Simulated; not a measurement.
# Amorphous As2Se3: valence band and core levels, part 2 of 6

Wanted: XPS lines and valence band of amorphous As2Se3, from a random start taken through short hot and cool dynamics.

DFT, PBEsol, plane-wave PAW, scalar-relativistic; PAW set soft_1.

So far: The structure; Relaxing the atoms.

## 3. Dynamics at 1600 K

A short run with the thermostat set to 1600 K, starting from rest and too brief to equilibrate, lets the random network rearrange; the cutoff and mesh are cut down, since only a plausible structure is wanted.

Input file input.yaml:

```yaml
crystal:
  lattice:
    - [9.4267787381, 0.0, 0.0]
    - [0.0, 9.4267787381, 0.0]
    - [0.0, 0.0, 9.4267787381]
  atoms:
    - { symbol: As, position: [0.5600236715, 0.3652762203, 0.4060701346] }
    - { symbol: As, position: [0.2775047789, 0.9546933725, 0.6285076424] }
    - { symbol: As, position: [0.6088181787, 0.4121999505, 0.7430034396] }
    - { symbol: As, position: [0.1610128724, 0.0031693425, 0.863493287] }
    - { symbol: As, position: [0.7943294774, 0.1384380179, 0.2217674596] }
    - { symbol: As, position: [0.1275615784, 0.1004812798, 0.4658666378] }
    - { symbol: As, position: [0.8393959793, 0.4972420218, 0.0432856417] }
    - { symbol: As, position: [0.8931651463, 0.373061784, 0.5133846436] }
    - { symbol: As, position: [1.0540438665, 0.2505728071, 0.8104672705] }
    - { symbol: As, position: [0.3920486776, 0.2359340267, 0.8844997075] }
    - { symbol: As, position: [0.6647933884, 0.9165061295, 1.074928567] }
    - { symbol: As, position: [0.5650380156, 0.5893992694, 0.5390303665] }
    - { symbol: Se, position: [0.2079620066, 0.3877699147, 0.9653244939] }
    - { symbol: Se, position: [0.898892869, 0.7958464602, 0.5981174643] }
    - { symbol: Se, position: [0.5065730513, 0.1774198803, 0.5789773717] }
    - { symbol: Se, position: [0.3992320913, 0.7698517289, 0.8350556566] }
    - { symbol: Se, position: [0.9093548418, 0.9190439692, 0.1686356124] }
    - { symbol: Se, position: [0.2879551636, 0.9730245611, 0.2098246858] }
    - { symbol: Se, position: [0.9419274493, 0.8510519067, 0.8447815164] }
    - { symbol: Se, position: [0.5391503268, 0.7565339618, 0.2292179386] }
    - { symbol: Se, position: [-0.0228917864, 0.3517891349, 0.2678953591] }
    - { symbol: Se, position: [0.6809504591, 0.6195132255, 0.8820206081] }
    - { symbol: Se, position: [0.8702924806, 0.1098593621, 0.5477260659] }
    - { symbol: Se, position: [0.136106328, 0.7716893693, 0.5039800215] }
    - { symbol: Se, position: [0.4437541839, 0.1576620958, 0.1584535] }
    - { symbol: Se, position: [0.1541359704, 0.34372847, 0.5723875536] }
    - { symbol: Se, position: [0.7733394252, 0.2505250689, -0.0253902731] }
    - { symbol: Se, position: [0.353089001, 0.5791784359, 0.6919787024] }
    - { symbol: Se, position: [0.349682108, 0.3823895278, 0.2569089191] }
    - { symbol: Se, position: [0.7341736845, 0.5929703115, 0.2683122212] }
kpoints:
  mp_grid: { grid: [1, 1, 1] }
scf:
  occupations: { method: fermi_dirac, width: 0.1 }
  n_extra_bands: 21
hamiltonian:
  xc: pbesol
  pseudopotentials: { kind: paw, paw: { folder: soft_1 }, xc_functional: pbe }
output:
  forces: true
basis:
  ecutwfc: 320
md:
  timestep: 2.5
  n_steps: 495
  ensemble: nvt_langevin
  temperature: 1600
  seed: 0
```

On the command line:

```bash
dft run input.yaml --threads 8 --pin off --max-ram 23552MiB --backend cpu --events-out ev --progress --plain --runs-dir out
```

Numbers of over 12 decimals in the logs are rounded to 6 here.

What it wrote:

```text
Warning: md: disabling space-group detection — thermal motion breaks the input geometry's symmetry, so no spatial operation reduces the k-mesh or symmetrises the density; time reversal is kept, so that k and −k are solved as one point where they differ and the mesh holds both, and exact exchange and, on two spinor components, a DFT+U term hold to it where the run has them: on two components no moment then forms, and  [...]
[...]
Crystal: 30 atoms, lattice volume = 837.703 Å³
Basis set: ecut = 320 eV, 11019 PW (Γ), exchange–correlation on 120×120×120 points (8 copies of the dense FFT grid, shifted against one another)
Bands: 255, of which v1, the nominal top of the filled ones, is band 234 counted from 1 (233 counted from 0)
Symmetry: 1 space group operations
k-points: 1
[...]
SCF iter   1: F=—  HF=-155397.248502 eV  |F-HF|=—  |Δ(HF+E_count)|=         —  Δρ=3.48e-2  dr2=4.24e1  ethr=3.10e-3  ⟨swp⟩=5.0  Hψ=895  notcnv=0
[...]
SCF iter  14: F=-155389.712869 eV  HF=-155389.712869 eV  |F-HF|=1.43e-9  |Δ(HF+E_count)|=   5.79e-9  Δρ=6.44e-7  dr2=4.60e-9  ethr=6.41e-12  ⟨swp⟩=4.0  Hψ=833  notcnv=0
SCF 1 converged in 14 iterations: F = -155389.712869 eV  dr2 = 4.60e-9
[...]
md step     0: t =     0.00 fs  T =     0.0 K  F+E_penalty+E_count = -155389.71286920 eV  E_kin = 0.000000 eV  (14 SCF iters)
[...]
SCF iter   7: F=-155389.712196 eV  HF=-155389.712196 eV  |F-HF|=3.75e-9  |Δ(HF+E_count)|=   1.39e-8  Δρ=5.87e-7  dr2=5.82e-9  ethr=6.41e-12  ⟨swp⟩=5.0  Hψ=986  notcnv=0
SCF 2 converged in 7 iterations: F = -155389.712196 eV  dr2 = 5.82e-9
md step     1: t =     2.50 fs  T =    83.7 K  F+E_penalty+E_count = -155389.71219630 eV  E_kin = 0.324694 eV  (7 SCF iters)
[...]
SCF iter   7: F=-155389.707083 eV  HF=-155389.707083 eV  |F-HF|=1.76e-8  |Δ(HF+E_count)|=   6.49e-8  Δρ=1.23e-6  dr2=2.73e-8  ethr=6.41e-12  ⟨swp⟩=6.0  Hψ=1102  notcnv=0
SCF 3 converged in 7 iterations: F = -155389.707083 eV  dr2 = 2.73e-8
md step     2: t =     5.00 fs  T =   176.2 K  F+E_penalty+E_count = -155389.70708293 eV  E_kin = 0.683444 eV  (7 SCF iters)
[... from here on, the SCF cycles and remarks between the steps are left out ...]
md step     3: t =     7.50 fs  T =   250.0 K  F+E_penalty+E_count = -155389.69592109 eV  E_kin = 0.969381 eV  (8 SCF iters)
md step     4: t =    10.00 fs  T =   291.6 K  F+E_penalty+E_count = -155389.67862339 eV  E_kin = 1.130619 eV  (8 SCF iters)
md step     5: t =    12.50 fs  T =   330.8 K  F+E_penalty+E_count = -155389.65429057 eV  E_kin = 1.282949 eV  (6 SCF iters)
md step     6: t =    15.00 fs  T =   418.3 K  F+E_penalty+E_count = -155389.62179178 eV  E_kin = 1.622250 eV  (7 SCF iters)
md step     7: t =    17.50 fs  T =   480.3 K  F+E_penalty+E_count = -155389.57953386 eV  E_kin = 1.862420 eV  (6 SCF iters)
md step     8: t =    20.00 fs  T =   487.9 K  F+E_penalty+E_count = -155389.52867640 eV  E_kin = 1.892029 eV  (6 SCF iters)
md step     9: t =    22.50 fs  T =   528.9 K  F+E_penalty+E_count = -155389.46849377 eV  E_kin = 2.051100 eV  (6 SCF iters)
md step    10: t =    25.00 fs  T =   647.7 K  F+E_penalty+E_count = -155389.39399329 eV  E_kin = 2.511621 eV  (8 SCF iters)
md step    11: t =    27.50 fs  T =   684.3 K  F+E_penalty+E_count = -155389.30498256 eV  E_kin = 2.653613 eV  (7 SCF iters)
md step    12: t =    30.00 fs  T =   712.7 K  F+E_penalty+E_count = -155389.20163179 eV  E_kin = 2.763776 eV  (6 SCF iters)
md step    13: t =    32.50 fs  T =   756.8 K  F+E_penalty+E_count = -155389.09068533 eV  E_kin = 2.934675 eV  (7 SCF iters)
md step    14: t =    35.00 fs  T =   715.3 K  F+E_penalty+E_count = -155388.98377992 eV  E_kin = 2.773753 eV  (7 SCF iters)
md step    15: t =    37.50 fs  T =   812.7 K  F+E_penalty+E_count = -155388.88277286 eV  E_kin = 3.151485 eV  (6 SCF iters)
md step    16: t =    40.00 fs  T =   828.5 K  F+E_penalty+E_count = -155388.78926382 eV  E_kin = 3.212789 eV  (6 SCF iters)
md step    17: t =    42.50 fs  T =   891.8 K  F+E_penalty+E_count = -155388.69690293 eV  E_kin = 3.458146 eV  (6 SCF iters)
md step    18: t =    45.00 fs  T =   850.7 K  F+E_penalty+E_count = -155388.60004740 eV  E_kin = 3.298769 eV  (6 SCF iters)
md step    19: t =    47.50 fs  T =   814.5 K  F+E_penalty+E_count = -155388.50465827 eV  E_kin = 3.158308 eV  (7 SCF iters)
md step    20: t =    50.00 fs  T =   827.7 K  F+E_penalty+E_count = -155388.41056161 eV  E_kin = 3.209564 eV  (9 SCF iters)
md step    21: t =    52.50 fs  T =   756.7 K  F+E_penalty+E_count = -155388.31625736 eV  E_kin = 2.934314 eV  (7 SCF iters)
md step    22: t =    55.00 fs  T =   742.6 K  F+E_penalty+E_count = -155388.22545589 eV  E_kin = 2.879687 eV  (7 SCF iters)
md step    23: t =    57.50 fs  T =   739.2 K  F+E_penalty+E_count = -155388.13665976 eV  E_kin = 2.866276 eV  (7 SCF iters)
md step    24: t =    60.00 fs  T =   666.1 K  F+E_penalty+E_count = -155388.04659486 eV  E_kin = 2.582879 eV  (7 SCF iters)
md step    25: t =    62.50 fs  T =   649.0 K  F+E_penalty+E_count = -155387.95412282 eV  E_kin = 2.516768 eV  (7 SCF iters)
md step    26: t =    65.00 fs  T =   612.1 K  F+E_penalty+E_count = -155387.85801479 eV  E_kin = 2.373639 eV  (7 SCF iters)
md step    27: t =    67.50 fs  T =   643.7 K  F+E_penalty+E_count = -155387.76448000 eV  E_kin = 2.496112 eV  (7 SCF iters)
md step    28: t =    70.00 fs  T =   686.8 K  F+E_penalty+E_count = -155387.68340206 eV  E_kin = 2.663455 eV  (7 SCF iters)
md step    29: t =    72.50 fs  T =   678.9 K  F+E_penalty+E_count = -155387.62753055 eV  E_kin = 2.632555 eV  (7 SCF iters)
md step    30: t =    75.00 fs  T =   687.4 K  F+E_penalty+E_count = -155387.59843317 eV  E_kin = 2.665698 eV  (8 SCF iters)
md step    31: t =    77.50 fs  T =   735.8 K  F+E_penalty+E_count = -155387.58647750 eV  E_kin = 2.853137 eV  (7 SCF iters)
md step    32: t =    80.00 fs  T =   744.2 K  F+E_penalty+E_count = -155387.59113679 eV  E_kin = 2.885716 eV  (7 SCF iters)
md step    33: t =    82.50 fs  T =   780.5 K  F+E_penalty+E_count = -155387.62813882 eV  E_kin = 3.026686 eV  (7 SCF iters)
md step    34: t =    85.00 fs  T =   898.7 K  F+E_penalty+E_count = -155387.68554139 eV  E_kin = 3.484888 eV  (7 SCF iters)
md step    35: t =    87.50 fs  T =  1093.6 K  F+E_penalty+E_count = -155387.73452545 eV  E_kin = 4.240754 eV  (7 SCF iters)
md step    36: t =    90.00 fs  T =  1234.5 K  F+E_penalty+E_count = -155387.77035099 eV  E_kin = 4.787006 eV  (7 SCF iters)
md step    37: t =    92.50 fs  T =  1192.9 K  F+E_penalty+E_count = -155387.79460504 eV  E_kin = 4.625991 eV  (7 SCF iters)
md step    38: t =    95.00 fs  T =  1169.4 K  F+E_penalty+E_count = -155387.80998148 eV  E_kin = 4.534854 eV  (7 SCF iters)
md step    39: t =    97.50 fs  T =  1113.4 K  F+E_penalty+E_count = -155387.81238378 eV  E_kin = 4.317510 eV  (7 SCF iters)
[...]
md step    67: t =   167.50 fs  T =  1458.1 K  F+E_penalty+E_count = -155386.16583740 eV  E_kin = 5.654115 eV  (7 SCF iters)
md step    68: t =   170.00 fs  T =  1497.8 K  F+E_penalty+E_count = -155386.22370468 eV  E_kin = 5.808143 eV  (7 SCF iters)
md step    69: t =   172.50 fs  T =  1542.0 K  F+E_penalty+E_count = -155386.25956125 eV  E_kin = 5.979423 eV  (7 SCF iters)
md step    70: t =   175.00 fs  T =  1522.3 K  F+E_penalty+E_count = -155386.26249321 eV  E_kin = 5.903297 eV  (8 SCF iters)
md step    71: t =   177.50 fs  T =  1512.5 K  F+E_penalty+E_count = -155386.23758963 eV  E_kin = 5.865119 eV  (7 SCF iters)
md step    72: t =   180.00 fs  T =  1422.1 K  F+E_penalty+E_count = -155386.19668728 eV  E_kin = 5.514495 eV  (7 SCF iters)
md step    73: t =   182.50 fs  T =  1418.3 K  F+E_penalty+E_count = -155386.13331836 eV  E_kin = 5.499964 eV  (7 SCF iters)
md step    74: t =   185.00 fs  T =  1427.4 K  F+E_penalty+E_count = -155386.04839932 eV  E_kin = 5.535243 eV  (7 SCF iters)
md step    75: t =   187.50 fs  T =  1468.2 K  F+E_penalty+E_count = -155385.94899612 eV  E_kin = 5.693577 eV  (6 SCF iters)
md step    76: t =   190.00 fs  T =  1416.2 K  F+E_penalty+E_count = -155385.84659157 eV  E_kin = 5.491603 eV  (7 SCF iters)
md step    77: t =   192.50 fs  T =  1423.7 K  F+E_penalty+E_count = -155385.73547563 eV  E_kin = 5.520911 eV  (7 SCF iters)
SCF iter   1: F=—  HF=-155385.605267 eV  |F-HF|=—  |Δ(HF+E_count)|=         —  Δρ=1.67e-4  dr2=1.88e-4  ethr=6.39e-7  ⟨swp⟩=6.0  Hψ=863  notcnv=0
[...]
SCF iter   6: F=-155385.605738 eV  HF=-155385.605738 eV  |F-HF|=1.19e-8  |Δ(HF+E_count)|=   1.52e-8  Δρ=1.06e-6  dr2=1.59e-8  ethr=6.41e-12  ⟨swp⟩=5.0  Hψ=1076  notcnv=0
SCF 79 converged in 6 iterations: F = -155385.605738 eV  dr2 = 1.59e-8
md step    78: t =   195.00 fs  T =  1439.6 K  F+E_penalty+E_count = -155385.60573786 eV  E_kin = 5.582385 eV  (6 SCF iters)
SCF iter   1: F=—  HF=-155385.473952 eV  |F-HF|=—  |Δ(HF+E_count)|=         —  Δρ=1.74e-4  dr2=2.16e-4  ethr=4.01e-7  ⟨swp⟩=6.0  Hψ=1052  notcnv=0
[...]
SCF iter
```

Elapsed: 15 min, on 8 threads of Arm Neoverse V1, shared host; peak memory 0.89 GiB.

The trajectory, sampled:

| time (fs) | T (K) | potential (meV/atom) |
| --- | --- | --- |
| 0.0 | 0 | 0.0 |
| 82.5 | 781 | 69.5 |
| 165.0 | 1334 | 120.6 |
| 247.5 | 1738 | 145.4 |
| 330.0 | 1452 | 164.8 |
| 412.5 | 1285 | 174.6 |
| 495.0 | 1563 | 231.7 |
| 577.5 | 1426 | 238.9 |
| 660.0 | 1580 | 212.0 |
| 742.5 | 1415 | 210.1 |
| 825.0 | 1588 | 254.5 |
| 907.5 | 1328 | 241.6 |
| 990.0 | 1669 | 187.3 |
| 1072.5 | 1898 | 206.9 |
| 1155.0 | 1558 | 191.0 |
| 1237.5 | 1679 | 182.9 |

Mean square displacement at the end: As 2.1 Å², Se 2.5 Å².

Positions (Å) and forces (eV/Å) at 1237.5 fs:

```xyz
30
Lattice="9.427 0.000 0.000 0.000 9.427 0.000 0.000 0.000 9.427" Properties=species:S:1:pos:R:3:forces:R:3 pbc="T T T"
As    5.463    4.533    3.376    0.951   -0.256   -0.618
As    4.336    9.632    7.485   -0.281    0.456    0.163
As    4.261    4.577    6.684    1.094    0.680   -0.619
As    1.771   -0.346    7.756   -0.002    1.257   -0.869
As    8.399    1.335    1.897    0.154   -0.759    1.397
As    1.778    0.699    5.080    0.447    0.329   -0.977
As    8.651    3.735   -1.901    0.687    1.336    0.251
As    8.192    4.343    5.082   -0.270   -0.208   -0.397
As   10.971    2.522    7.451   -1.067   -0.524   -0.777
As    4.793    2.549    8.458    1.302   -1.165   -0.444
As    6.990    9.448    9.866   -1.062   -0.204   -0.624
As    5.390    7.161    3.313    0.477    0.288    0.639
Se    2.938    3.870    8.775   -0.774    1.219    1.054
Se    8.745    7.497    4.129    0.399   -0.181    0.838
Se    4.462    0.914    4.959   -0.024    0.199   -0.135
Se    2.803    7.973    9.594    0.095   -0.925    0.353
Se   10.093    6.481    0.501   -0.100    0.624   -0.395
Se    1.484    9.966    1.389   -0.134    1.122    0.610
Se    8.337    7.167    8.444    1.059    0.105   -0.472
Se    7.022    7.109    1.376    0.148   -0.355    0.908
Se    0.507    3.127    1.919    1.063    0.254   -1.234
Se    6.345    5.976    6.490   -0.838   -0.696    0.433
Se    8.358    1.085    4.707   -0.697    0.060    0.018
Se    1.644    7.274    3.381   -0.574    0.753    0.745
Se    4.998    1.425    2.294   -0.088   -0.686   -0.434
Se    0.963    4.176    3.936    0.588   -0.071    0.756
Se    8.244    1.453   -1.891   -0.215   -1.885   -0.391
Se    2.486    6.319    5.448   -0.129   -0.462    0.303
Se    4.011    5.784    2.044   -1.618   -0.411   -0.942
Se    7.069    4.341    1.257   -0.590    0.105    0.861
```

From the last frames. Pair distribution g(r) against r; read off at these points:

```
r (Å)  Se–Se  Se–As  As–As
 0.04      0      0      0
 0.26      0      0      0
 0.41      0      0      0
 0.64      0      0      0
 0.86      0      0      0
 1.09      0      0      0
 1.24      0      0      0
 1.46      0      0      0
 1.69      0      0      0
 1.91      0      0      0
 2.06      0      0      0
 2.29  0.131  0.885      0
 2.44   2.08  0.866   2.60
 2.51  0.435   1.96   1.22
 2.66   2.13   1.96   4.14
 2.89   1.32  0.494   1.67
 3.11   2.27  0.584      0
 3.34   1.29  0.831      0
 3.49   1.24   1.10   2.41
 3.64   1.81  0.972  0.933
 3.71   1.34   1.94  0.336
 3.79   1.91   1.36      0
 3.94  0.575   1.86  0.299
 4.09  0.534   1.20  0.739
 4.31   1.18  0.968  0.664
 4.54   1.23   1.25  0.974
 4.76  0.454  0.907   1.77
 4.91   1.25  0.831   1.28
 5.14   1.43   1.09  0.994
 5.36   1.34   1.14  0.107
 5.59   1.21  0.923  0.791
 5.74  0.604  0.750  0.750
 5.96  0.579   1.20  0.608
```

Beyond half the shortest lattice vector, 4.7 Å, g(r) counts periodic images.

Numbers from this step:

```
free energy             : -155384.2262 eV
energy at zero smearing : -155383.9876 eV
smearing term TS        : 0.4771 eV
Fermi energy            : 6.216 eV
gap by band count       : 0.1471 eV
```

[end of part 2 of 6]

[Logs are printed without paths, hosts, clocks, repeated set-up lines and the standing remarks that a program may print on its own settings, such as how far it seeks lower states.]

[Hosts, paths, dates, database ids (printed as entryN), source tags and the programs' standing remarks are cut or masked in the printed files.]

[Maps of the electrostatic potential energy from the program leave out the sawtooth potential of an applied field or a dipole correction, so their vacuum need not be flat; work functions include it.]
